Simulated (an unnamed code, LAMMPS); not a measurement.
# How settings change the result for liquid acetonitrile at 298 K (114 atoms), part 3 of 3

One fixed geometry of liquid acetonitrile at 298 K (114 atoms) is solved on a ladder of settings. A setting counts as converged where the r.m.s. difference of forces stays under 1 % of the r.m.s. force.

unnamed code; Kohn-Sham DFT, PBE+D4, PAW (set soft_2), plane waves.

The cell: 38 C, 19 N and 57 H. The network of contacts between molecules at the start is that of the classical potential that made the cell. The density was typed from a rule of thumb and may lie off the real one at this temperature. Only the Γ point is sampled in the main run, in a cell whose shortest periodic width is 12 Å.

So far. Step 8 (Support functions low): Forces differ from the reference by 7.0 meV/Å r.m.s., 0.70 % of their size, within a tolerance of 1 %; the energy by -3.7 meV/atom and the pressure by -0.029 GPa. It took 79 s and 12 cycles; the reference's time can't be set against it, since the two runs asked for unlike analyses. Step 9 (R2SCAN+rVV10 (500 eV)): Forces differ from the reference by 290 meV/Å r.m.s., 29 % of their size; the pressure by -1.4 GPa and the gap by +0.43 eV.

### Step 11. What the reference run shows

With the settings judged, the reference run is read for its physics.

Neighbours are counted within 1.34 Å (H-C), 1.85 Å (C-C), 1.62 Å (C-N).

Length of the force by element and coordination:

| element | coordination | atoms | mean length of the force (eV/Å) | spread | least | most |
| --- | --- | --- | --- | --- | --- | --- |
| C | all | 38 | 1.91 | 1.13 | 0.687 | 6.55 |
| C | 2 | 19 | 2.06 | 1.49 | 0.687 | 6.55 |
| C | 4 | 19 | 1.77 | 0.516 | 0.802 | 3.12 |
| H | all | 57 | 0.969 | 0.523 | 0.160 | 2.47 |
| N | all | 19 | 1.63 | 1.42 | 0.199 | 5.08 |

Löwdin charges by element and coordination (they lack the spilled electrons, 0.043 e an atom on average):

| element | coordination | atoms | mean charge (e) | spread | least | most |
| --- | --- | --- | --- | --- | --- | --- |
| C | all | 38 | -0.126 | 0.358 | -0.513 | 0.250 |
| C | 2 | 19 | 0.232 | 0.0106 | 0.212 | 0.250 |
| C | 4 | 19 | -0.484 | 0.0142 | -0.513 | -0.452 |
| H | all | 57 | 0.246 | 0.0121 | 0.218 | 0.269 |
| N | all | 19 | -0.231 | 0.0132 | -0.251 | -0.207 |

Density of states as counts of states in windows of 1 eV (from the Fermi level), total and the larger projections:

| from (eV) | to (eV) | total | C p | N p | H s | N s | C s |
| --- | --- | --- | --- | --- | --- | --- | --- |
| -14 | -13 | 0.0 | 0.0 | 0.0 | 0.0 | 0.0 | 0.0 |
| -13 | -12 | 2.9 | 0.7 | 0.0 | 0.7 | 0.1 | 1.4 |
| -12 | -11 | 34.5 | 7.9 | 0.0 | 8.2 | 1.1 | 16.7 |
| -11 | -10 | 0.6 | 0.1 | 0.0 | 0.2 | 0.0 | 0.3 |
| -10 | -7 | 0.0 | 0.0 | 0.0 | 0.0 | 0.0 | 0.0 |
| -7 | -6 | 0.1 | 0.0 | 0.0 | 0.0 | 0.0 | 0.0 |
| -6 | -5 | 31.8 | 18.7 | 0.6 | 5.4 | 1.2 | 5.4 |
| -5 | -4 | 21.6 | 13.7 | 0.9 | 5.1 | 0.3 | 1.1 |
| -4 | -3 | 58.9 | 38.8 | 2.9 | 15.6 | 0.1 | 0.2 |
| -3 | -2 | 1.7 | 1.1 | 0.1 | 0.4 | 0.0 | 0.0 |
| -2 | -1 | 51.1 | 9.1 | 29.5 | 1.6 | 9.7 | 0.3 |
| -1 | 0 | 61.1 | 23.6 | 31.4 | 5.1 | 0.5 | 0.1 |
| 0 | 1 | 1.8 | 0.7 | 0.9 | 0.1 | 0.0 | 0.0 |
| 1 | 5 | 0.0 | 0.0 | 0.0 | 0.0 | 0.0 | 0.0 |

With fixed occupations the program's Fermi level is the highest filled level; weight inside the gap is the broadening of levels at its edges.

Between -17 and -14 eV lie 38 more states.

The levels nearest the highest filled one (over half full), pooled over k-points and spins:

| level less the highest filled one (eV) | occupation |
| --- | --- |
| -0.495 | 2 |
| -0.477 | 2 |
| -0.444 | 2 |
| -0.359 | 2 |
| -0.034 | 2 |
| 0 | 2 |
| 5.75 | 0 |
| 6.18 | 0 |
| 6.26 | 0 |
| 6.30 | 0 |
| 6.32 | 0 |
| 6.37 | 0 |

ELF in the bc plane at fractional x = 0.375, with atoms of H and C and N within 0.2 Å of it. It is the smooth field of the valence electrons, not physical close to the nuclei.

Values in units of 1e-1, 13 rows by 16 columns, each cell a mean:
```
5.6 4.7 5.8 4.5 6.7 4.3 0.9 7.3 6.8 3.7 4.4 4.2 3.0 0.6 0.0 0.4
0.3 0.6 3.2 5.8 6.6 3.5 0.7 7.0 4.9 1.0 1.2 0.6 0.1 0.0 0.0 0.0
0.0 0.0 0.3 1.5 1.8 0.6 0.0 0.2 3.5 8.2 7.2 5.9 3.2 0.4 0.2 0.0
0.0 0.0 0.0 0.0 0.0 0.0 0.0 0.6 7.1 8.2 5.7 5.3 6.8 3.8 3.3 0.7
3.2 2.8 1.0 0.1 0.0 0.0 0.0 0.1 2.2 4.7 6.3 5.7 7.4 3.5 5.4 0.9
8.1 7.1 5.7 1.6 1.3 1.4 0.1 0.0 0.0 0.2 0.6 1.5 8.0 8.9 3.1 3.9
7.1 6.8 5.0 5.6 8.4 9.5 3.5 0.1 1.8 4.4 3.8 0.7 5.1 6.2 1.2 4.7
3.3 5.3 6.4 6.7 7.9 7.7 2.8 0.2 4.2 8.2 8.2 2.3 0.3 1.8 1.2 0.6
1.9 0.9 2.9 9.6 8.6 1.9 0.1 0.1 2.3 5.5 4.0 1.1 6.0 6.0 2.9 2.0
7.2 7.0 2.8 3.5 4.6 0.6 0.0 0.0 0.1 0.3 0.1 2.9 9.6 8.3 5.3 6.6
7.3 8.8 6.8 0.5 0.0 0.0 0.1 0.3 0.1 0.9 2.0 2.3 2.3 1.7 3.3 6.8
2.9 3.1 1.1 0.2 0.2 0.1 2.9 5.4 1.4 4.9 7.1 6.9 8.6 3.5 0.4 2.1
3.3 4.4 2.2 3.9 4.2 1.3 1.7 5.5 4.2 6.5 7.2 6.1 8.6 5.2 0.2 0.2
```
Columns run along b (11.8 Å), rows up along c (11.8 Å). Atoms in or near the plane, at fractional coordinates: H at (0.79, 0.28), C at (0.13, 0.48), H at (0.30, 0.46), H at (0.23, 0.34), C at (0.83, 0.64), C at (0.72, 0.70), N at (0.63, 0.74), H at (0.82, 0.54), C at (0.22, 0.94), N at (0.72, 0.06).

Valence density in the bc plane at fractional x = 0.375, with atoms of H and C and N within 0.2 Å of it. It is the smooth field of the valence electrons, not physical close to the nuclei.

Ten steps, logarithmic in the rise over the least value, from '0' (0.0 e/Å³) to '9' (3.6 e/Å³), each cell a mean:
```
123346787642112344445544331000000
012346888753112454322221100000000
000124666542112343211100000000000
000012333321000111122221100000000
000000011000000001356654321000000
000000000000000002589987643211000
000000000000000002589999875443210
000000000000000001357788887776420
222110000000000000123456678886421
555432100000000000001123467875323
788764321110000000000001247864225
799987543442100000001100135542125
578888766774200000122211011211113
245677777764200001233321000111001
112345787642100000133321011222100
111123687521000000112111123443221
433212455310000000000001257755444
666531121100000000000001357765566
788742000000000000000000134444567
677642000000000000000112222112345
344321000000000000122345543100123
111110000000001222245678975200001
011111222110012333467899985210000
123334554321012344567788764100000
```
Columns run along b (11.8 Å), rows up along c (11.8 Å). Atoms in or near the plane, at fractional coordinates: H at (0.79, 0.28), C at (0.13, 0.48), H at (0.30, 0.46), H at (0.23, 0.34), C at (0.83, 0.64), C at (0.72, 0.70), N at (0.63, 0.74), H at (0.82, 0.54), C at (0.22, 0.94), N at (0.72, 0.06).

Mean Löwdin charges: C -0.13, H +0.25, N -0.23 e (they miss 1.6 % of the electrons, so they add up to more than the cell's charge).

### Step 12. Distances and neighbours

These statistics describe the geometry on which the runs were made.

Density 0.782 g/cm³, 14.53 Å³ an atom.

Pair distribution functions g(r), in bins of 0.2 Å:

| r (Å) | total | H-H | H-C | H-N | C-C | C-N | N-N |
| --- | --- | --- | --- | --- | --- | --- | --- |
| 1.00 | 3.12 | 0.00 | 9.35 | 0.00 | 0.00 | 0.00 | 0.00 |
| 1.20 | 3.16 | 0.00 | 5.25 | 0.00 | 0.00 | 12.61 | 0.00 |
| 1.40 | 0.81 | 0.00 | 0.00 | 0.00 | 7.30 | 0.00 | 0.00 |
| 1.60 | 0.45 | 1.45 | 0.00 | 0.00 | 0.79 | 0.00 | 0.00 |
| 1.80 | 1.51 | 6.05 | 0.00 | 0.00 | 0.00 | 0.00 | 0.00 |
| 2.00 | 0.46 | 0.00 | 1.38 | 0.00 | 0.00 | 0.00 | 0.00 |
| 2.20 | 0.89 | 0.24 | 2.49 | 0.00 | 0.00 | 0.00 | 0.00 |
| 2.40 | 0.10 | 0.13 | 0.00 | 0.41 | 0.00 | 0.00 | 0.00 |
| 2.60 | 0.50 | 0.29 | 0.04 | 0.80 | 0.00 | 2.50 | 0.00 |
| 2.80 | 0.49 | 0.47 | 0.11 | 2.01 | 0.00 | 0.00 | 0.00 |
| 3.00 | 0.78 | 0.68 | 0.37 | 2.59 | 0.00 | 0.51 | 0.00 |
| 3.20 | 1.19 | 0.44 | 0.83 | 3.99 | 0.18 | 1.06 | 0.00 |
| 3.40 | 0.97 | 0.42 | 1.20 | 1.06 | 0.31 | 2.20 | 0.32 |
| 3.60 | 0.85 | 0.73 | 0.79 | 0.85 | 0.49 | 1.64 | 0.81 |
| 3.80 | 0.98 | 0.75 | 0.89 | 0.89 | 1.45 | 1.38 | 1.01 |
| 4.00 | 1.08 | 1.25 | 1.18 | 0.60 | 1.15 | 0.90 | 1.84 |
| 4.20 | 0.99 | 0.88 | 1.02 | 0.83 | 1.41 | 0.88 | 1.25 |
| 4.40 | 1.02 | 1.01 | 0.93 | 1.04 | 1.27 | 0.71 | 2.29 |
| 4.60 | 1.19 | 1.32 | 1.19 | 0.93 | 1.68 | 0.95 | 0.52 |
| 4.80 | 1.17 | 1.21 | 1.40 | 0.71 | 1.48 | 0.75 | 1.12 |
| 5.00 | 1.06 | 1.10 | 1.22 | 0.85 | 1.20 | 0.59 | 1.16 |
| 5.20 | 1.12 | 1.35 | 1.08 | 0.74 | 1.53 | 0.77 | 1.37 |
| 5.40 | 1.09 | 1.02 | 1.31 | 0.62 | 1.22 | 1.23 | 0.88 |
| 5.60 | 1.04 | 1.09 | 1.06 | 0.95 | 1.23 | 0.70 | 1.17 |
| 5.80 | 1.02 | 1.32 | 0.95 | 0.88 | 0.98 | 0.85 | 0.87 |

Bonds by pair of elements; cutoffs follow the first minimum of g(r), held within bounds set by covalent radii, and pairs that aren't listed don't count as bonded:

| pair A-B | cutoff (Å) | bonds | mean length (Å) | spread (Å) | shortest (Å) | B about A | A about B |
| --- | --- | --- | --- | --- | --- | --- | --- |
| H-C | 1.34 | 57 | 1.09 | 0.029 | 1.03 | 1 | 1.5 |
| C-C | 1.85 | 19 | 1.47 | 0.025 | 1.42 | 1 | 1 |
| C-N | 1.62 | 19 | 1.17 | 0.02 | 1.12 | 0.5 | 1 |

How many atoms have how many bonded neighbours:

| element | mean | 1 | 2 | 4 |
| --- | --- | --- | --- | --- |
| C | 3 | 0 | 19 | 19 |
| H | 1 | 57 | 0 | 0 |
| N | 1 | 19 | 0 | 0 |

Bond angles, per cent of each kind in bins of 5°:

| angle (°) | H-C-H | C-C-H | C-C-N |
| --- | --- | --- | --- |
| 95–100 | 1.8 | 1.8 | 0.0 |
| 100–105 | 31.6 | 8.8 | 0.0 |
| 105–110 | 40.4 | 28.1 | 0.0 |
| 110–115 | 19.3 | 38.6 | 0.0 |
| 115–120 | 7.0 | 21.1 | 0.0 |
| 120–125 | 0.0 | 1.8 | 0.0 |
| 125–130 | 0.0 | 0.0 | 0.0 |
| 130–135 | 0.0 | 0.0 | 0.0 |
| 135–140 | 0.0 | 0.0 | 0.0 |
| 140–145 | 0.0 | 0.0 | 0.0 |
| 145–150 | 0.0 | 0.0 | 0.0 |
| 150–155 | 0.0 | 0.0 | 0.0 |
| 155–160 | 0.0 | 0.0 | 0.0 |
| 160–165 | 0.0 | 0.0 | 0.0 |
| 165–170 | 0.0 | 0.0 | 15.8 |
| 170–175 | 0.0 | 0.0 | 47.4 |
| 175–180 | 0.0 | 0.0 | 36.8 |

Bond angles (no mean is given where the spread exceeds 20°):

| angle | count | mean (°) | spread (°) |
| --- | --- | --- | --- |
| H-C-H | 57 | 107 | 4.1 |
| C-C-H | 57 | 111 | 4.3 |
| C-C-N | 19 | 174 | 3 |

Bond length by coordination (bonds to H left out):

| element | coordination | atoms | mean bond length (Å) |
| --- | --- | --- | --- |
| C | 2 | 19 | 1.32 |
| C | 4 | 19 | 1.47 |

By these cutoffs 50 % of C atoms have 2 and as many 4, all H atoms have 1 and all N atoms have 1 bonded neighbour. The H-C-H angle averages 107° with a spread of 4°.

A closer look about C80, which bears the longest force: 10 atoms, nearest first, numbered in the order of the input, with positions taken from that point.

| atom | x | y | z | distance (Å) | bonds | Löwdin charge (e) | Fx | Fy | Fz (eV/Å) |
| --- | --- | --- | --- | --- | --- | --- | --- | --- | --- |
| C80 | 0.00 | 0.00 | 0.00 | 0.00 | 2 | 0.25 | -1.92 | 1.56 | 6.07 |
| N81 | 0.32 | -0.29 | -1.04 | 1.12 | 1 | -0.21 | 1.28 | -0.95 | -4.45 |
| C79 | -0.42 | 0.31 | 1.41 | 1.50 | 4 | -0.49 | -1.36 | -0.93 | -1.41 |
| H82 | 0.38 | 0.36 | 2.08 | 2.15 | 1 | 0.25 | 1.93 | -0.13 | 0.88 |
| H84 | -0.92 | 1.26 | 1.53 | 2.19 | 1 | 0.25 | -0.34 | 0.54 | -0.56 |
| H83 | -1.11 | -0.45 | 1.84 | 2.20 | 1 | 0.22 | 0.35 | 0.20 | -0.61 |
| C14 | 2.57 | -1.78 | 0.36 | 3.14 | 2 | 0.25 | 0.75 | 0.29 | -0.28 |
| N15 | 1.95 | -2.15 | 1.25 | 3.16 | 1 | -0.23 | -0.79 | -0.57 | 0.80 |
| H29 | 0.83 | -1.98 | -2.58 | 3.36 | 1 | 0.26 | 0.12 | 0.18 | 0.61 |
| H102 | -1.35 | 2.61 | -1.94 | 3.52 | 1 | 0.25 | -0.11 | 0.41 | -0.07 |

The column of bonds counts only the pairs H-C within 1.34 Å, C-C within 1.85 Å, C-N within 1.62 Å; other neighbours, such as metal atoms beside each other in a compound, aren't counted, and periodic images can show an atom twice.

### Step 13. Outcome

```yaml
free_energy_per_atom: -155.5862 eV/atom
pressure: -0.3481 GPa
r_m_s_force_component: 1.004 eV/Å
spacing_of_highest_filled_and_lowest_empty_level: 5.75 eV
wall_time_of_the_7_dft_runs: 12 min
```

Tightening the reference moves its forces by 0.54 % with a cutoff of 600 eV and 0.052 % with the k-mesh 2×2×2, within the tolerance. Of the other numerical variants, support functions high (0.67 %) and support functions low (0.70 %) stay within 1 % of the reference. Among the changes of functional, dispersion, potentials or spin set against this reference, functional r2SCAN+D4 (500 eV) moves the forces most, by 310 meV/Å r.m.s. (31 %). At 114 atoms the fastest of the runs at a preset level, support functions low, takes roughly 4.5 times the time of plane waves (whose run also made extra analyses, so the like-for-like ratio is larger), in 12 SCF cycles against 11. Differences between support functions and plane waves include what basis error the plane-wave run still has.

The highest filled and lowest empty levels differ by 5.75 eV (at Γ alone); a semilocal functional tends to put such gaps too low. In a disordered cell it changes from sample to sample and from frame to frame. With the cutoffs above, 50 % of C atoms have 2 and as many 4, all H atoms have 1 and all N atoms have 1 bonded neighbour.

What to keep in mind: The force components of 1.0 eV/Å r.m.s. hold both thermal displacement and the mismatch between the potential that made the cell and DFT, above all in bond lengths inside molecules. The pressure of a single frame lacks the kinetic term.

Measured cost of this study's runs, whether or not they are used above (H3C2N, 114 atoms), on shared hosts:

| program | run | level | k-mesh | cutoff | hardware | wall time |
| --- | --- | --- | --- | --- | --- | --- |
| unnamed code | SCF and DOS | PBE+D4 | 1×1×1 | 420 eV | 4 threads of Arm Neoverse V2 | 18 s |
| unnamed code | SCF and DOS | r2SCAN+D4 | 1×1×1 | 500 eV | 4 threads of Arm Neoverse V2 | 49 s |
| unnamed code | SCF and DOS | PBE+D4, high-accuracy support functions | 1×1×1 | 420 eV | 4 threads of Arm Neoverse V2 | 4.2 min |
| unnamed code | SCF and DOS | PBE+D4 | 1×1×1 | 600 eV | 4 threads of Arm Neoverse V2 | 25 s |
| unnamed code | SCF and DOS | PBE+D4 | 2×2×2 | 420 eV | 4 threads of Arm Neoverse V2 | 2.2 min |
| unnamed code | SCF and DOS | PBE+D4, low-accuracy support functions | 1×1×1 | 420 eV | 4 threads of Arm Neoverse V2 | 79 s |
| unnamed code | SCF and DOS | r2SCAN+rVV10 | 1×1×1 | 500 eV | 4 threads of Arm Neoverse V2 | 2.5 min |

[Logs are printed without paths, hosts, clocks, repeated set-up lines and the standing remarks that a program may print on its own settings, such as how far it seeks lower states.]

[Hosts, paths, dates, database ids (printed as entryN), source tags and the programs' standing remarks are cut or masked in the printed files.]
